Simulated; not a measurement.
Computed results, one entry a study.

### InH3 (model cell, started as ReO3 type): from the cell to its phonons

The structure is cubic, space group Pm-3m (No. 221). Conventional cell: a = 3.823 Å, b = 3.823 Å, c = 3.823 Å, α = 90.00°, β = 90.00°, γ = 90.00°. In has 6 H at 1.91 Å nearest. H has 2 In at 1.91 Å nearest. Farther neighbours are not listed.

```
In H
1.0
     3.82269    0.00000    0.00000
     0.00000    3.82269    0.00000
     0.00000    0.00000    3.82269
In H
1 3
Direct
  0.00000 0.00000 0.00000
  0.50000 0.00000 0.00000
  0.00000 0.50000 0.00000
  0.00000 0.00000 0.50000
```

```
method                                                  : DFT PBEsol, scalar-relativistic, plane waves, PAW
program                                                 : unnamed code
settings of one run                                     : cutoff 420 eV, 10×10×10 k-mesh, 2×2×2 q-mesh, Methfessel-Paxton occupations, smearing width 0.15 eV
cost                                                    : 5 runs, 79 s in all on 4 threads of Arm Neoverse V1, shared host (the runs of this entry)
notes                                                   : The structure was built from a prototype and need not be the compound’s stable phase. The program’s warnings: vibrations at or below zero. With no gap, or one that is small against the smearing, the frequencies hang on the k mesh and the smearing, most of all near Kohn anomalies. The starting cell was built on a prototype and not taken from a measurement, so the phase need not exist. The q mesh stands for a supercell only 7.6 Å across, so branches between the solved wavevectors are rough. These are harmonic frequencies at zero temperature: [rest of the remark cut]
space group after relaxation (within 0.01 Å)            : Pm-3m
volume per atom                                         : 14.0 Å³
electronic character                                    : no gap on this mesh
highest optical mode at the zone centre (no LO-TO term) : 1514 cm⁻¹
lowest optical zone-centre mode                         : 337 cm⁻¹
lowest mode on the q mesh (acoustic modes at Γ apart)   : -58.0 cm⁻¹
highest frequency on the path or at a solved wavevector : 1676 cm⁻¹
imaginary modes on the 2×2×2 q mesh                     : yes
```

Modes are clearly imaginary (beyond 10i cm⁻¹) at 1 of the 4 irreducible wavevectors, most at q = (0, -0.5, -0.5) (58.0i cm⁻¹), so this structure is not a minimum of the energy. The optical modes at Γ span 337 to 1514 cm⁻¹.

[Logs are printed without paths, hosts, clocks, repeated set-up lines and the standing remarks that a program may print on its own settings, such as how far it seeks lower states.]

[Hosts, paths, dates, database ids (printed as entryN), source tags and the programs' standing remarks are cut or masked in the printed files.]
